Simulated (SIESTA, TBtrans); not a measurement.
# Transport through 4 layers of Ni in Cu(111), on the host's in-plane sites (relaxed at zero bias, lead layers held), part 3 of 4

Which level of theory is enough for the transmission of 4 layers of Ni in Cu(111), on the host's in-plane sites (relaxed at zero bias, lead layers held)? The current runs along the third cell vector; the first and last atoms are layers of the leads.

SIESTA 5.4.2 and TBtrans 5.4.2; PBE, numerical atomic orbitals (DZP), PseudoDojo norm-conserving files converted to PSML; other levels are named step by step (the session's first sound run).

So far. Step 3 (Bulk run of the lead): SIESTA lists orbital radii in bohr. The longest on the lead's atoms, 6.29 bohr, is 3.33 Å, so two such orbitals overlap up to 6.66 Å; the nearest atoms of layers two apart are 8.54 Å apart. The projectors of the pseudopotentials let the Hamiltonian reach a little farther than the overlap. Step 4 (The junction at zero bias, case PBE, DZP, periodic): This run is periodic; the leads' self-energies come in only at the next step.

In doubt: a PseudoDojo file used here is known to give poor structures and forces, which bears on pressures, cells, forces and phonons.

### 5. Transmission at zero bias, case PBE, DZP, periodic

This step: PBE, numerical atomic orbitals (DZP), PseudoDojo norm-conserving files converted to PSML; Hamiltonian of the periodic cell between leads' self-energies (TBtrans 5.4.2).

With the Hamiltonian fixed, the transmission follows on an energy grid along the real axis; no further self-consistency is needed.

File TBT.fdf:

```
TS.Voltage 0 eV
TBT.HS DEV.TSHS
%block TBT.k
  20 0 0 0.0
  0 20 0 0.0
  0 0 1 0.0
%endblock TBT.k
%block TBT.Contour.line
  from -1.02 eV to 1.02 eV
  delta 0.04 eV
  method mid-rule
%endblock TBT.Contour.line
TBT.T.Bulk true
TBT.DOS.Gf true
TBT.T.Eig 0
TBT.Elecs.Eta 0.0001 eV
%include DEV.fdf
```

Run with:

```console
OMP_NUM_THREADS=1 mpirun -n 4 tbtrans TBT.fdf > periodic.tbt0.out
```

What it wrote:

```text
[set-up: chosen lines alone; mixer, timer, moment and ruler lines and repeats of a warning are left out throughout]
                           *  WELCOME TO TBtrans  *
reinit: Reading from file TBT.fdf
reinit: System Label: DEV
tbt: Number of transport k-points = 202
tbt: Electronic temperature (reference)             =  300.0000 K
tbt: No applied bias
tbt:           >> Electrodes <<
tbt: >> Left
tbt:   Chemical shift                               =    0.000000 eV
tbt:   Electronic temperature                       =  300.000000 K
tbt:   Electrode self-energy imaginary Eta          =  0.1000E-03 eV
tbt: >> Right
tbt:   Chemical shift                               =    0.000000 eV
tbt:   Electronic temperature                       =  300.000000 K
tbt:   Electrode self-energy imaginary Eta          =  0.1000E-03 eV
ts:              >> TBtrans contour <<
 Left principal cell is perfect!
 Right principal cell is perfect!
Region (12): [A]-device
  [ 4 -- 15 ]
  [ 1 -- 3 ]
  [ 4 -- 6 ]
  [ 16 -- 18 ]
  [ 13 -- 15 ]
Region (5): [TRI] device region
tbt: [memory] sum of electrode and sparse: 5.674 MB
tbt: Estimated file size of DEV.TBT_UP.nc: 13.569 MB
[...]
Currents (ensure entire Fermi function window):
Left -> Right, V [V] / I [A]:  0.00000     V /  0.00000     A
Left -> Right, V [V] / P [W]:  0.00000     V /  0.00000     W
[...]
tbt: Estimated file size of DEV.TBT_DN.nc: 13.569 MB
[...]
Currents (ensure entire Fermi function window):
Left -> Right, V [V] / I [A]:  0.00000     V /  0.00000     A
Left -> Right, V [V] / P [W]:  0.00000     V /  0.00000     W
```

Wall time 2.2 min (4 MPI ranks of Arm Neoverse V1, shared host); peak memory 0.29 GiB.

This step gave:

| Quantity | Value |
| --- | --- |
| transmission of spin up | 0.6299 |
| transmission of spin down | 0.6269 |
| open channels, spin up | 0.8022 |
| open channels, spin down | 0.8022 |
| conductance | 0.6300 G₀ |
| conductance per area | 8.51e14 S/m² |

Each spin. Transmission against energy, zero at the Fermi level:

| energy (eV) | up | down |
| --- | --- | --- |
| -1.000 | 0.427 | 0.217 |
| -0.920 | 0.471 | 0.234 |
| -0.880 | 0.518 | 0.271 |
| -0.800 | 0.572 | 0.327 |
| -0.760 | 0.599 | 0.298 |
| -0.720 | 0.591 | 0.323 |
| -0.640 | 0.565 | 0.392 |
| -0.600 | 0.513 | 0.391 |
| -0.520 | 0.508 | 0.505 |
| -0.440 | 0.540 | 0.512 |
| -0.360 | 0.579 | 0.496 |
| -0.320 | 0.596 | 0.555 |
| -0.240 | 0.603 | 0.534 |
| -0.160 | 0.608 | 0.603 |
| -0.120 | 0.614 | 0.619 |
| -0.040 | 0.619 | 0.637 |
| 0.000 | 0.630 | 0.627 |
| 0.040 | 0.642 | 0.634 |
| 0.120 | 0.679 | 0.518 |
| 0.160 | 0.667 | 0.544 |
| 0.240 | 0.673 | 0.522 |
| 0.320 | 0.683 | 0.542 |
| 0.360 | 0.687 | 0.556 |
| 0.440 | 0.696 | 0.558 |
| 0.520 | 0.706 | 0.566 |
| 0.600 | 0.720 | 0.578 |
| 0.640 | 0.700 | 0.581 |
| 0.720 | 0.737 | 0.602 |
| 0.800 | 0.753 | 0.637 |
| 0.880 | 0.750 | 0.646 |
| 0.920 | 0.747 | 0.646 |
| 1.000 | 0.737 | 0.655 |

At the mean Fermi level; k in fractions of b1, b2. Transmission by k, spin up, the first 40 of 202 rows:

| k1 | k2 | weight | t |
| --- | --- | --- | --- |
| -0.45 | 1.74e-17 | 0.005 | 0.8818 |
| -0.4 | 3.68e-18 | 0.005 | 0.9766 |
| -0.35 | -1.00e-17 | 0.005 | 0.9998 |
| -0.3 | 1.25e-17 | 0.005 | 0.9969 |
| -0.25 | 1.56e-17 | 0.005 | 0.9761 |
| -0.2 | 1.84e-18 | 0.005 | 0.9207 |
| -0.15 | 6.27e-18 | 0.005 | 0.9217 |
| -0.1 | 9.21e-19 | 0.005 | 0.9308 |
| -0.05 | 4.61e-19 | 0.005 | 1.03e-9 |
| 0 | 0 | 0.0025 | 7.59e-12 |
| 0.5 | -3.11e-17 | 0.0025 | 0.9616 |
| -0.45 | 0.05 | 0.005 | 0.9611 |
| -0.4 | 0.05 | 0.005 | 0.9957 |
| -0.35 | 0.05 | 0.005 | 0.9959 |
| -0.3 | 0.05 | 0.005 | 0.9999 |
| -0.25 | 0.05 | 0.005 | 0.9941 |
| -0.2 | 0.05 | 0.005 | 0.9599 |
| -0.15 | 0.05 | 0.005 | 0.9045 |
| -0.1 | 0.05 | 0.005 | 0.941 |
| -0.05 | 0.05 | 0.005 | 1.81e-7 |
| 0 | 0.05 | 0.005 | 1.03e-9 |
| 0.05 | 0.05 | 0.005 | 1.04e-9 |
| 0.1 | 0.05 | 0.005 | 1.80e-7 |
| 0.15 | 0.05 | 0.005 | 0.9412 |
| 0.2 | 0.05 | 0.005 | 0.9048 |
| 0.25 | 0.05 | 0.005 | 0.9601 |
| 0.3 | 0.05 | 0.005 | 0.9941 |
| 0.35 | 0.05 | 0.005 | 0.9999 |
| 0.4 | 0.05 | 0.005 | 0.9959 |
| 0.45 | 0.05 | 0.005 | 0.9955 |
| 0.5 | 0.05 | 0.005 | 0.9609 |
| -0.45 | 0.1 | 0.005 | 0.05549 |
| -0.4 | 0.1 | 0.005 | 0.2448 |
| -0.35 | 0.1 | 0.005 | 0.9619 |
| -0.3 | 0.1 | 0.005 | 0.9983 |
| -0.25 | 0.1 | 0.005 | 0.9997 |
| -0.2 | 0.1 | 0.005 | 0.9943 |
| -0.15 | 0.1 | 0.005 | 0.9527 |
| -0.1 | 0.1 | 0.005 | 0.9005 |
| -0.05 | 0.1 | 0.005 | 0.941 |

Mulliken DOS an atom, spin up over height of the atomic layer and energy from the Fermi level.

Values in states/eV, 22 rows by 12 columns, each cell a mean:
```
0.11 0.12 0.13 0.14 0.12 0.12 0.14 0.13 0.12 0.10 0.12 0.14
0.12 0.13 0.13 0.15 0.14 0.14 0.15 0.13 0.14 0.12 0.12 0.15
0.14 0.15 0.13 0.17 0.17 0.17 0.17 0.13 0.15 0.13 0.11 0.13
0.19 0.17 0.14 0.19 0.17 0.17 0.19 0.13 0.17 0.17 0.14 0.12
0.24 0.18 0.14 0.18 0.14 0.14 0.18 0.14 0.18 0.23 0.22 0.21
0.15 0.12 0.12 0.17 0.13 0.13 0.17 0.12 0.12 0.14 0.13 0.13
0.13 0.11 0.12 0.17 0.13 0.13 0.17 0.12 0.11 0.13 0.13 0.13
0.12 0.11 0.12 0.18 0.14 0.14 0.18 0.12 0.11 0.11 0.12 0.10
0.12 0.12 0.12 0.19 0.15 0.15 0.19 0.12 0.12 0.11 0.13 0.11
0.12 0.13 0.13 0.23 0.20 0.20 0.23 0.13 0.13 0.11 0.14 0.14
0.13 0.14 0.13 0.27 0.21 0.21 0.28 0.13 0.15 0.12 0.13 0.16
0.15 0.15 0.13 0.24 0.14 0.14 0.24 0.14 0.16 0.14 0.12 0.16
0.19 0.17 0.14 0.26 0.15 0.15 0.26 0.14 0.17 0.18 0.13 0.13
0.26 0.19 0.14 0.25 0.15 0.15 0.25 0.13 0.19 0.25 0.25 0.21
0.16 0.14 0.12 0.47 0.36 0.36 0.47 0.13 0.14 0.18 0.21 0.20
0.13 0.12 0.12 0.45 0.25 0.25 0.45 0.12 0.12 0.13 0.15 0.14
0.13 0.13 0.12 0.51 0.22 0.22 0.51 0.12 0.13 0.12 0.14 0.15
0.14 0.13 0.13 0.76 0.58 0.58 0.77 0.13 0.14 0.14 0.13 0.15
0.16 0.13 0.19 1.39 1.35 1.35 1.39 0.19 0.13 0.15 0.15 0.15
0.19 0.16 0.19 1.55 1.01 1.01 1.54 0.19 0.16 0.18 0.17 0.17
0.26 0.19 0.18 1.00 0.71 0.71 1.00 0.18 0.19 0.24 0.25 0.23
0.16 0.15 0.22 1.46 1.05 1.05 1.46 0.22 0.15 0.16 0.17 0.18
```
Columns: height of the atomic layer (Å) from 7.32 to 29.7; rows upwards: energy from the Fermi level (eV) from -1 to 1.

At the mean Fermi level; k in fractions of b1, b2. Transmission by k, spin down, the first 40 of 202 rows:

| k1 | k2 | weight | t |
| --- | --- | --- | --- |
| -0.45 | 1.74e-17 | 0.005 | 0.4382 |
| -0.4 | 3.68e-18 | 0.005 | 0.459 |
| -0.35 | -1.00e-17 | 0.005 | 0.9182 |
| -0.3 | 1.25e-17 | 0.005 | 0.9909 |
| -0.25 | 1.56e-17 | 0.005 | 0.9958 |
| -0.2 | 1.84e-18 | 0.005 | 0.9869 |
| -0.15 | 6.27e-18 | 0.005 | 0.7741 |
| -0.1 | 9.21e-19 | 0.005 | 0.4255 |
| -0.05 | 4.61e-19 | 0.005 | 7.51e-11 |
| 0 | 0 | 0.0025 | 4.90e-12 |
| 0.5 | -3.11e-17 | 0.0025 | 0.4854 |
| -0.45 | 0.05 | 0.005 | 0.05221 |
| -0.4 | 0.05 | 0.005 | 0.923 |
| -0.35 | 0.05 | 0.005 | 0.9908 |
| -0.3 | 0.05 | 0.005 | 0.7519 |
| -0.25 | 0.05 | 0.005 | 0.9931 |
| -0.2 | 0.05 | 0.005 | 0.999 |
| -0.15 | 0.05 | 0.005 | 0.9829 |
| -0.1 | 0.05 | 0.005 | 0.8932 |
| -0.05 | 0.05 | 0.005 | 4.37e-8 |
| 0 | 0.05 | 0.005 | 7.51e-11 |
| 0.05 | 0.05 | 0.005 | 7.41e-11 |
| 0.1 | 0.05 | 0.005 | 4.38e-8 |
| 0.15 | 0.05 | 0.005 | 0.8931 |
| 0.2 | 0.05 | 0.005 | 0.9827 |
| 0.25 | 0.05 | 0.005 | 0.999 |
| 0.3 | 0.05 | 0.005 | 0.9931 |
| 0.35 | 0.05 | 0.005 | 0.6892 |
| 0.4 | 0.05 | 0.005 | 0.9907 |
| 0.45 | 0.05 | 0.005 | 0.9176 |
| 0.5 | 0.05 | 0.005 | 0.05206 |
| -0.45 | 0.1 | 0.005 | 0.0369 |
| -0.4 | 0.1 | 0.005 | 0.09476 |
| -0.35 | 0.1 | 0.005 | 0.9958 |
| -0.3 | 0.1 | 0.005 | 0.9422 |
| -0.25 | 0.1 | 0.005 | 0.9987 |
| -0.2 | 0.1 | 0.005 | 0.9673 |
| -0.15 | 0.1 | 0.005 | 0.8983 |
| -0.1 | 0.1 | 0.005 | 0.8259 |
| -0.05 | 0.1 | 0.005 | 0.8931 |

Mulliken DOS an atom, spin down over height of the atomic layer and energy from the Fermi level.

Ten even steps from '_' (0.1 states/eV) to '@' (14.6 states/eV), each cell a mean:
```
________________________
________________________
________________________
________________________
________________________
________________________
________________________
________________________
________________________
________....____________
________________________
________________________
________________________
________________________
________________________
________________________
______**@@@@**__________
______..____..__________
________________________
________________________
________________________
________________________
```
Columns: height of the atomic layer (Å) from 7.32 to 29.7; rows upwards: energy from the Fermi level (eV) from -1 to 1.

Each spin. The open channels of the lead, up = down by energy, zero at the Fermi level:

| energy (eV) | open channels of the lead, up = down |
| --- | --- |
| -1.000 | 0.617 |
| -0.920 | 0.652 |
| -0.880 | 0.682 |
| -0.800 | 0.682 |
| -0.720 | 0.712 |
| -0.640 | 0.712 |
| -0.600 | 0.712 |
| -0.520 | 0.697 |
| -0.440 | 0.727 |
| -0.360 | 0.727 |
| -0.320 | 0.757 |
| -0.240 | 0.802 |
| -0.160 | 0.802 |
| -0.120 | 0.802 |
| -0.040 | 0.802 |
| 0.000 | 0.802 |
| 0.040 | 0.802 |
| 0.120 | 0.802 |
| 0.160 | 0.787 |
| 0.240 | 0.787 |
| 0.320 | 0.787 |
| 0.360 | 0.787 |
| 0.440 | 0.817 |
| 0.520 | 0.817 |
| 0.600 | 0.877 |
| 0.640 | 0.847 |
| 0.720 | 0.847 |
| 0.800 | 0.847 |
| 0.880 | 0.847 |
| 0.920 | 0.847 |
| 1.000 | 0.832 |

Each spin; device region. Density of states against energy, zero at the Fermi level; read off at these points; values in states/eV:

| energy (eV) | up | down |
| --- | --- | --- |
| -1.000 | 5.91 | 3.70 |
| -0.960 | 7.44 | 5.68 |
| -0.920 | 4.99 | 4.96 |
| -0.880 | 5.57 | 5.10 |
| -0.800 | 8.33 | 4.22 |
| -0.720 | 7.58 | 5.88 |
| -0.640 | 5.15 | 4.08 |
| -0.600 | 3.39 | 4.09 |
| -0.520 | 2.53 | 76.2 |
| -0.440 | 2.22 | 5.28 |
| -0.360 | 4.22 | 6.84 |
| -0.320 | 2.16 | 5.17 |
| -0.240 | 2.49 | 5.58 |
| -0.160 | 2.14 | 5.58 |
| -0.120 | 2.01 | 4.44 |
| -0.040 | 1.90 | 5.26 |
| 0.000 | 1.92 | 3.70 |
| 0.040 | 2.01 | 6.97 |
| 0.120 | 1.98 | 6.80 |
| 0.160 | 1.75 | 6.98 |
| 0.240 | 1.60 | 10.4 |
| 0.320 | 1.55 | 3.41 |
| 0.360 | 1.53 | 2.06 |
| 0.440 | 1.70 | 2.05 |
| 0.520 | 1.64 | 1.86 |
| 0.600 | 2.58 | 2.53 |
| 0.640 | 2.09 | 2.23 |
| 0.720 | 1.90 | 2.33 |
| 0.800 | 1.73 | 2.00 |
| 0.880 | 1.62 | 1.90 |
| 0.920 | 1.62 | 1.82 |
| 1.000 | 1.48 | 1.62 |

The conductance is 0.630 G0. By hand: With G0 = 2e²/h = 77.48 µS, G = 0.630 × 77.48 µS = 48.8 µS, a resistance of 20.5 kΩ a cell. Per area that is a resistance of 0.00118 Ω µm².

### 6. The junction at zero bias, case basis SZP

This step: PBE, numerical atomic orbitals (SZP), PseudoDojo norm-conserving files converted to PSML; periodic run of the junction (SIESTA 5.4.2).

Changed here: basis SZP. A smaller basis is cheaper as a rule and a larger one more complete; the conductance shows what that is worth. The electrode was run again at this level first.

File DEV.fdf:

```
SystemLabel DEV
NumberOfAtoms 18
NumberOfSpecies 2
%block ChemicalSpeciesLabel
  1 29 Cu
  2 28 Ni
%endblock ChemicalSpeciesLabel
LatticeConstant 1.0 Ang
%block LatticeVectors
  2.573869 0.000000 0.000000
  1.286934 2.229036 0.000000
  0.000000 0.000000 37.023712
%endblock LatticeVectors
AtomicCoordinatesFormat Ang
%block AtomicCoordinatesAndAtomicSpecies
  0.000000 0.000000 1.050777 1
  1.286934 0.743012 3.152332 1
  2.573869 1.486024 5.253887 1
  0.000192 0.000111 7.320740 1
  1.288085 0.743677 9.363840 1
  2.572762 1.485385 11.404306 1
  -0.000109 -0.000063 13.439537 2
  1.286965 0.743030 15.425156 2
  2.573846 1.486011 17.395816 2
  0.000136 0.000078 19.379847 2
  1.288056 0.743660 21.414084 1
  2.572657 1.485324 23.458329 1
  -0.000080 -0.000046 25.508725 1
  1.288237 0.743764 27.586133 1
  2.572602 1.485293 29.677843 1
  0.000000 0.000000 31.769825 1
  1.286934 0.743012 33.871380 1
  2.573869 1.486024 35.972935 1
%endblock AtomicCoordinatesAndAtomicSpecies
%block DM.InitSpin
  7 0.70
  8 0.70
  9 0.70
  10 0.70
%endblock DM.InitSpin
XC.Functional GGA
XC.Authors PBE
PAO.BasisSize SZP
PAO.EnergyShift 0.01 Ry
PAO.SplitNorm 0.15
Mesh.Cutoff 300 Ry
ElectronicTemperature 300 K
Spin polarized
MaxSCFIterations 200
SCF.MustConverge true
SCF.DM.Tolerance 0.0001
SCF.H.Tolerance 0.001 eV
SCF.Mixer.Method Pulay
SCF.Mixer.Weight 0.05
SCF.Mixer.History 10
WriteMullikenPop 1
%block kgrid.MonkhorstPack
  10 0 0 0.0
  0 10 0 0.0
  0 0 2 0.0
%endblock kgrid.MonkhorstPack
%block TS.Elecs
  Left
  Right
%endblock TS.Elecs
%block TS.Elec.Left
  HS ELEC.TSHS
  DM-init bulk
  chemical-potential Left
  semi-inf-direction -A3
  electrode-position 1
  bulk true
  Eta 0.0001 eV
  Out-of-core true
  tbt.Out-of-core false
%endblock TS.Elec.Left
%block TS.Elec.Right
  HS ELEC.TSHS
  DM-init bulk
  chemical-potential Right
  semi-inf-direction +A3
  electrode-position end -1
  bulk true
  Eta 0.0001 eV
  Out-of-core true
  tbt.Out-of-core false
%endblock TS.Elec.Right
%block TS.ChemPots
  Left
  Right
%endblock TS.ChemPots
%block TS.ChemPot.Left
  mu V/2
  contour.eq
    begin
      C-Left
      T-Left
    end
%endblock TS.ChemPot.Left
%block TS.Contour.C-Left
  part circle
  from -130.0 eV + V/2 to -10 kT + V/2
  points 40
  method g-legendre
%endblock TS.Contour.C-Left
%block TS.Contour.T-Left
  part tail
  from prev to inf
  points 10
  method g-fermi
%endblock TS.Contour.T-Left
%block TS.ChemPot.Right
  mu -V/2
  contour.eq
    begin
      C-Right
      T-Right
    end
%endblock TS.ChemPot.Right
%block TS.Contour.C-Right
  part circle
  from -130.0 eV - V/2 to -10 kT - V/2
  points 40
  method g-legendre
%endblock TS.Contour.C-Right
%block TS.Contour.T-Right
  part tail
  from prev to inf
  points 10
  method g-fermi
%endblock TS.Contour.T-Right
TS.Elecs.Neglect.Principal true
TS.Contours.Eq.Pole 2.5 eV
%block TS.Contours.nEq
  neq
%endblock TS.Contours.nEq
%block TS.Contour.nEq.neq
  part line
  from -|V|/2 - 5 kT to |V|/2 + 5 kT
  delta 0.02 eV
  method mid-rule
%endblock TS.Contour.nEq.neq
Diag.ParallelOverK true
SaveElectrostaticPotential true
DM.UseSaveDM true
SolutionMethod diagon
TS.HS.Save true
```

Run with:

```console
OMP_NUM_THREADS=1 mpirun -n 4 siesta DEV.fdf > szp.scf0.out
```

What it wrote:

```text
[...]
initatomlists: Number of atoms, orbitals, and projectors:     18   234   324
siesta: k-grid: Number of k-points = 116
Attempting to read DM from file... Failed...
InitMesh: MESH = 24 x 24 x 400 = 230400
[...]
iscf     Eharris(eV)        E_KS(eV)     FreeEng(eV)     dDmax    Ef(eV) dHmax(eV)
[...]
scf:   44   -90468.012542   -90468.012538   -90468.036054  0.000046 -1.522807  0.003693
   scf:   45   -90468.012551   -90468.012544   -90468.036054  0.000070 -1.522871  0.001557
   scf:   46   -90468.012546   -90468.012545   -90468.036054  0.000017 -1.522886  0.001080
   scf:   47   -90468.012545   -90468.012545   -90468.036054  0.000017 -1.522898  0.000840
[...]
SCF Convergence by DM+H criterion
max |DM_out - DM_in|         :     0.0000174478
max |H_out - H_in|      (eV) :     0.0008396198
SCF cycle converged after 47 iterations
siesta:         Total =  -90468.012545
siesta:         Fermi =      -1.522898
Job completed
```

Elapsed: 3.4 min, on 4 MPI ranks; peak memory 0.84 GiB.

This step gave:

* free energy: -90468.0361 eV
* Fermi energy: -1.523 eV
* orbitals: 234

Mulliken moment by atom:

| atom | Mulliken moment (μB) |
| --- | --- |
| Cu1 | 0.005 |
| Cu2 | 0.001 |
| Cu3 | -0.006 |
| Cu4 | 0.003 |
| Cu5 | 0.007 |
| Cu6 | -0.028 |
| Ni7 | 0.580 |
| Ni8 | 0.732 |
| Ni9 | 0.731 |
| Ni10 | 0.581 |
| Cu11 | -0.028 |
| Cu12 | 0.008 |
| Cu13 | 0.003 |
| Cu14 | -0.006 |
| Cu15 | 0.000 |
| Cu16 | 0.005 |
| Cu17 | -0.002 |
| Cu18 | -0.002 |

(Continued in part 4 of 4.)

[Logs are printed without paths, hosts, clocks, repeated set-up lines and the standing remarks that a program may print on its own settings, such as how far it seeks lower states.]

[Hosts, paths, dates, database ids (printed as entryN), source tags and the programs' standing remarks are cut or masked in the printed files.]

[The hand estimate by Mott's formula is printed only where it lies within 25 % of the full integral.]
